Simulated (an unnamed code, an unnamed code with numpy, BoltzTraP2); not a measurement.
# Carriers in NaAgBr2 (invented, CuAu-ordered zincblende type), part 2 of 3

How do electrons and holes move in NaAgBr2 (invented, CuAu-ordered zincblende type)? Find the band edges, their curvature and the transport coefficients against doping.

unnamed code; DFT PBEsol, scalar-relativistic, plane waves, PAW.

So far, gap on the ground-state mesh (eV): step 2 (a first look on a coarse mesh) 2.17; step 3 (relaxation) 2.13; step 5 (band mesh and path) 2.13; step 6 (curvature at the band edges) 2.13.

**7. Boltzmann transport at constant relaxation time**

The bands are interpolated by star functions and summed on a fine mesh. With rigid bands and one relaxation time τ, the Seebeck coefficient is free of τ and the conductivities scale with it.

This step: DFT PBEsol, scalar-relativistic, plane waves, PAW (unnamed code with numpy post-processing).

Numbers from this step:

```yaml
hole_density_of_states_mass_at_300_k: 6.95 m_e, all valleys
electron_density_of_states_mass_at_300_k: 0.317 m_e, all valleys; rough where light
gap_used: 2.130 eV
```

Rigid bands, constant relaxation time; rows that the mesh does not resolve are left out; y agrees with x. Transport, by row, the first 40 of 47 rows:

```
T (K)  doping (cm^-3, + holes)  mu - E_VBM (eV)  S x (uV/K)  S z (uV/K)  sigma/tau x (1/(Ω m s))  sigma/tau z (1/(Ω m s))  kappa_e/tau x (W/(m K s))  kappa_e/tau z (W/(m K s))  S² sigma/tau x (W/(m K² s))  S² sigma/tau z (W/(m K² s))  R_H, B along z (cm³/C)  Lorenz number (1e-8 V²/K²)  conductivity mass (m_e)  minority/majority carriers  mean S with tau ~ 1/DOS (uV/K)
  300                 -1.00e21            2.999       -12.3       -11.4                  5.43e19                  4.92e19                    3.96e14                    3.58e14                       8.23e9                       6.36e9                -0.00612                        2.43                    0.536                    1.90e-51                            -2.2
  300                 -3.00e20            2.576       -23.9         -24                  2.06e19                  1.91e19                    1.49e14                    1.38e14                      1.18e10                      1.10e10                 -0.0207                        2.41                     0.42                    8.20e-44                           -10.3
  300                 -1.00e20            2.359       -45.9       -46.2                  7.84e18                  7.23e18                    5.52e13                    5.10e13                      1.65e10                      1.54e10                 -0.0624                        2.35                    0.369                    1.10e-39                           -25.4
  300                 -3.00e19            2.232         -94       -94.2                  2.54e18                  2.34e18                    1.65e13                    1.52e13                      2.24e10                      2.08e10                  -0.208                        2.17                    0.342                    4.90e-37                           -60.5
  300                 -1.00e19             2.17      -162.2      -162.4                  8.72e17                  8.02e17                    5.23e12                    4.82e12                      2.30e10                      2.12e10                  -0.625                           2                    0.332                    1.60e-35                          -118.7
  300                 -3.00e18            2.125      -254.4      -254.4                  2.65e17                  2.44e17                    1.51e12                    1.40e12                      1.72e10                      1.58e10                   -2.08                         1.9                    0.328                    3.00e-34                          -205.5
  300                 -1.00e18            2.093      -345.5      -345.4                  8.87e16                  8.16e16                    4.97e11                    4.59e11                      1.06e10                       9.74e9                   -6.25                        1.87                    0.326                    3.20e-33                          -294.6
  300                 -1.00e17            2.031      -542.2      -542.1                  8.88e15                  8.18e15                    4.94e10                    4.55e10                       2.61e9                       2.40e9                   -62.5                        1.85                    0.326                    3.40e-31                          -490.4
  300                  1.00e17            0.218       928.2       904.7                  1.53e15                  3.74e14                     8.27e9                     1.76e9                       1.32e9                       3.06e8                    48.1                        1.78                     2.47                    3.50e-31                           876.3
  300                  1.00e18           0.1585       729.8       706.3                  1.53e16                  3.74e15                    8.27e10                    1.76e10                       8.14e9                       1.86e9                    4.81                        1.78                     2.47                    3.40e-33                           677.8
  300                  3.00e18             0.13       635.2       611.7                  4.58e16                  1.12e16                    2.48e11                    5.27e10                      1.85e10                       4.19e9                     1.6                        1.78                     2.47                    3.80e-34                           583.2
  300                  1.00e19           0.0988       531.5         508                  1.53e17                  3.73e16                    8.28e11                    1.76e11                      4.32e10                       9.62e9                    0.48                        1.78                     2.47                    3.40e-35                           479.5
  300                  3.00e19           0.0699       437.2       413.7                  4.58e17                  1.12e17                    2.49e12                    5.29e11                      8.75e10                      1.91e10                    0.16                        1.79                     2.47                    3.70e-36                             385
  300                  1.00e20           0.0373       334.6       311.1                  1.52e18                  3.67e17                    8.38e12                    1.78e12                      1.71e11                      3.55e10                  0.0474                        1.81                     2.48                    3.20e-37                             282
  300                  3.00e20           0.0045       243.5       220.1                  4.54e18                  1.06e18                    2.57e13                    5.43e12                      2.69e11                      5.14e10                  0.0154                        1.87                      2.5                    3.00e-38                           189.8
  300                  1.00e21          -0.0406       153.8       132.3                  1.46e19                  3.10e18                    8.83e13                    1.85e13                      3.45e11                      5.43e10                 0.00425                        2.02                     2.62                    1.60e-39                              99
  600                 -1.00e21            2.994       -24.5       -22.8                  5.40e19                  4.88e19                    7.82e14                    7.02e14                      3.23e10                      2.54e10                -0.00613                        2.41                    0.539                    9.40e-26                            -4.5
  600                 -3.00e20             2.57       -47.5       -47.4                  2.04e19                  1.89e19                    2.87e14                    2.64e14                      4.60e10                      4.24e10                 -0.0208                        2.34                    0.424                    1.20e-21                           -21.1
  600                 -1.00e20            2.348       -88.6       -88.8                  7.70e18                  7.10e18                    1.01e14                    9.28e13                      6.05e10                      5.61e10                 -0.0625                        2.18                    0.376                    2.50e-19                             -53
  600                 -3.00e19             2.21      -161.1      -161.3                  2.46e18                  2.27e18                    2.93e13                    2.71e13                      6.38e10                      5.90e10                  -0.209                        1.99                    0.353                    1.20e-17                          -115.7
  600                 -1.00e19            2.128      -244.2      -244.5                  8.38e17                  7.72e17                    9.52e12                    8.78e12                      5.00e10                      4.61e10                  -0.626                        1.89                    0.345                    1.70e-16                          -193.6
  600                 -3.00e18            2.057      -343.5      -343.7                  2.54e17                  2.34e17                    2.82e12                    2.60e12                      2.99e10                      2.76e10                   -2.09                        1.86                    0.343                    2.30e-15                          -290.6
  600                 -1.00e18            1.998      -436.9      -437.1                  8.47e16                  7.80e16                    9.36e11                    8.64e11                      1.62e10                      1.49e10                   -6.26                        1.84                    0.342                    2.20e-14                          -383.2
  600                 -1.00e17            1.877      -634.7      -634.9                  8.48e15                  7.81e15                    9.35e10                    8.62e10                       3.42e9                       3.15e9                   -62.6                        1.84                    0.341                    2.20e-12                          -580.7
  600                  1.00e17           0.4907        1020       999.4                  1.36e15                  2.77e14                    1.34e10                     2.47e9                       1.41e9                       2.77e8                    39.5                        1.63                     2.82                    2.30e-12                           971.5
  600                  1.00e18           0.3716       821.6         801                  1.36e16                  2.77e15                    1.34e11                    2.47e10                       9.17e9                       1.78e9                    3.95                        1.63                     2.82                    2.30e-14                           773.1
  600                  3.00e18           0.3148       726.9       706.4                  4.08e16                  8.31e15                    4.01e11                    7.42e10                      2.15e10                       4.15e9                    1.32                        1.63                     2.82                    2.50e-15                           678.5
  600                  1.00e19           0.2525       623.2       602.7                  1.36e17                  2.77e16                    1.34e12                    2.47e11                      5.28e10                      1.01e10                   0.395                        1.63                     2.82                    2.20e-16                           574.8
  600                  3.00e19           0.1954       528.7       508.2                  4.07e17                  8.29e16                    4.01e12                    7.41e11                      1.14e11                      2.14e10                   0.131                        1.63                     2.83                    2.50e-17                           480.4
  600                  1.00e20           0.1322       425.5       405.2                  1.35e18                  2.75e17                    1.34e13                    2.46e12                      2.45e11                      4.51e10                  0.0392                        1.63                     2.83                    2.20e-18                           377.6
  600                  3.00e20           0.0727       332.2       312.5                  4.04e18                  8.10e17                    4.00e13                    7.33e12                      4.46e11                      7.91e10                  0.0129                        1.64                     2.86                    2.30e-19                           285.7
  600                  1.00e21           0.0014       233.3       215.5                  1.32e19                  2.55e18                    1.32e14                    2.36e13                      7.16e11                      1.19e11                 0.00367                        1.66                     2.93                    1.70e-20                           192.1
  900                 -3.00e20            2.559       -70.4         -70                  2.01e19                  1.86e19                    4.07e14                    3.73e14                      9.97e10                      9.10e10                 -0.0208                        2.24                    0.431                    3.80e-14                           -33.7
  900                 -1.00e20            2.329        -125      -125.1                  7.49e18                  6.92e18                    1.39e14                    1.28e14                      1.17e11                      1.08e11                 -0.0627                        2.06                    0.386                    2.20e-12                           -80.1
  900                 -3.00e19            2.173      -208.6      -208.8                  2.37e18                  2.19e18                    4.09e13                    3.77e13                      1.03e11                      9.53e10                  -0.209                        1.92                    0.366                    5.50e-11                          -157.3
  900                 -1.00e19            2.068      -296.5      -296.7                  8.04e17                  7.41e17                    1.35e13                    1.24e13                      7.07e10                      6.53e10                  -0.627                        1.86                     0.36                    6.30e-10                          -242.3
  900                 -3.00e18            1.968      -397.7        -398                  2.43e17                  2.24e17                    4.01e12                    3.70e12                      3.84e10                      3.54e10                   -2.09                        1.84                    0.358                     7.70e-9                          -342.3
  900                 -1.00e18            1.881      -491.7      -491.9                  8.10e16                  7.47e16                    1.34e12                    1.23e12                      1.96e10                      1.81e10                   -6.28                        1.83                    0.357                     7.10e-8                          -435.9
  900                 -1.00e17            1.701      -689.8        -690                  8.11e15                  7.48e15                    1.34e11                    1.23e11                       3.86e9                       3.56e9                   -62.8                        1.83                    0.357                     7.20e-6                          -633.9
  900                  1.00e17           0.7832        1063        1040                  1.26e15                  2.32e14                    1.61e10                     2.60e9                       1.42e9                       2.51e8                    30.6                        1.41                     3.08                     7.20e-6                            1021
```

Mean of the diagonal. Table of Seebeck coefficient by p-type doping:

```
p-type doping (cm^-3)  300 K (μV/K)  600 K (μV/K)  900 K (μV/K)
               1.0e17           920          1013          1055
               1.0e18           722           815           857
               3.0e18           627           720           763
               1.0e19           524           616           659
               3.0e19           429           522           564
               1.0e20           327           419           461
               3.0e20           236           326           367
               1.0e21           147           227           265
```

The density of states has structure finer than the step of the table below, so its rows give means over 0.2 eV, whole bins alone (the curve runs from -1.5 to 3.62 eV). Peaks (eV: height): -1.46: 5.67, -1.30: 7.93, -0.94: 7.55, -0.14: 8.66.

Density of states against energy, zero at the valence-band maximum; means over each step:

```
energy (eV)  density of states (states/eV/cell)
       -1.4                                4.90
       -1.2                                5.56
       -1.0                                6.41
       -0.8                                4.21
       -0.6                                4.22
       -0.4                                5.53
       -0.2                                7.16
        0.0                                1.61
        0.2                                   0
        0.4                                   0
        0.6                                   0
        0.8                                   0
        1.0                                   0
        1.2                                   0
        1.4                                   0
        1.6                                   0
        1.8                                   0
        2.0                                   0
        2.2                              0.0384
        2.4                              0.0982
        2.6                               0.152
        2.8                               0.211
        3.0                               0.281
        3.2                               0.364
        3.4                               0.474
```

Settings: bands on 14×14×10 points, 1390 star functions (5 a point), sums on 81×81×60; no shift of the gap.

The thermal density-of-states mass of electrons, 0.32 mₑ, agrees with 0.31 mₑ from the curvature and the valley count.

Wall times in the study that this comes from, which may hold more runs than are used here (unnamed code, PBEsol, NaAgBr2, 4 atoms, cutoff 420 eV), all on 2 threads of Intel Xeon 6975P-C (Granite Rapids), shared host:

| run | k-mesh | dense mesh | runs | wall time |
| --- | --- | --- | --- | --- |
| SCF | 4×4×4 | – | 1 | 1.7 s |
| cell relaxation | 6×6×4 | – | 2 | 7.1 to 25 s each |
| SCF, dense-mesh levels and bands, from a saved state | 6×6×4 | 14×14×10 | 1 | 22 s |
| SCF and states at listed k-points, from a saved state | 6×6×4 | – | 1 | 16 s |

[end of part 2 of 3]

[Launcher and loader lines and one remark on files are left out of these logs.]

[Logs are printed without paths, hosts, clocks, repeated set-up lines and the standing remarks that a program may print on its own settings, such as how far it seeks lower states.]

[Hosts, paths, dates, database ids (printed as entryN), source tags and the programs' standing remarks are cut or masked in the printed files.]
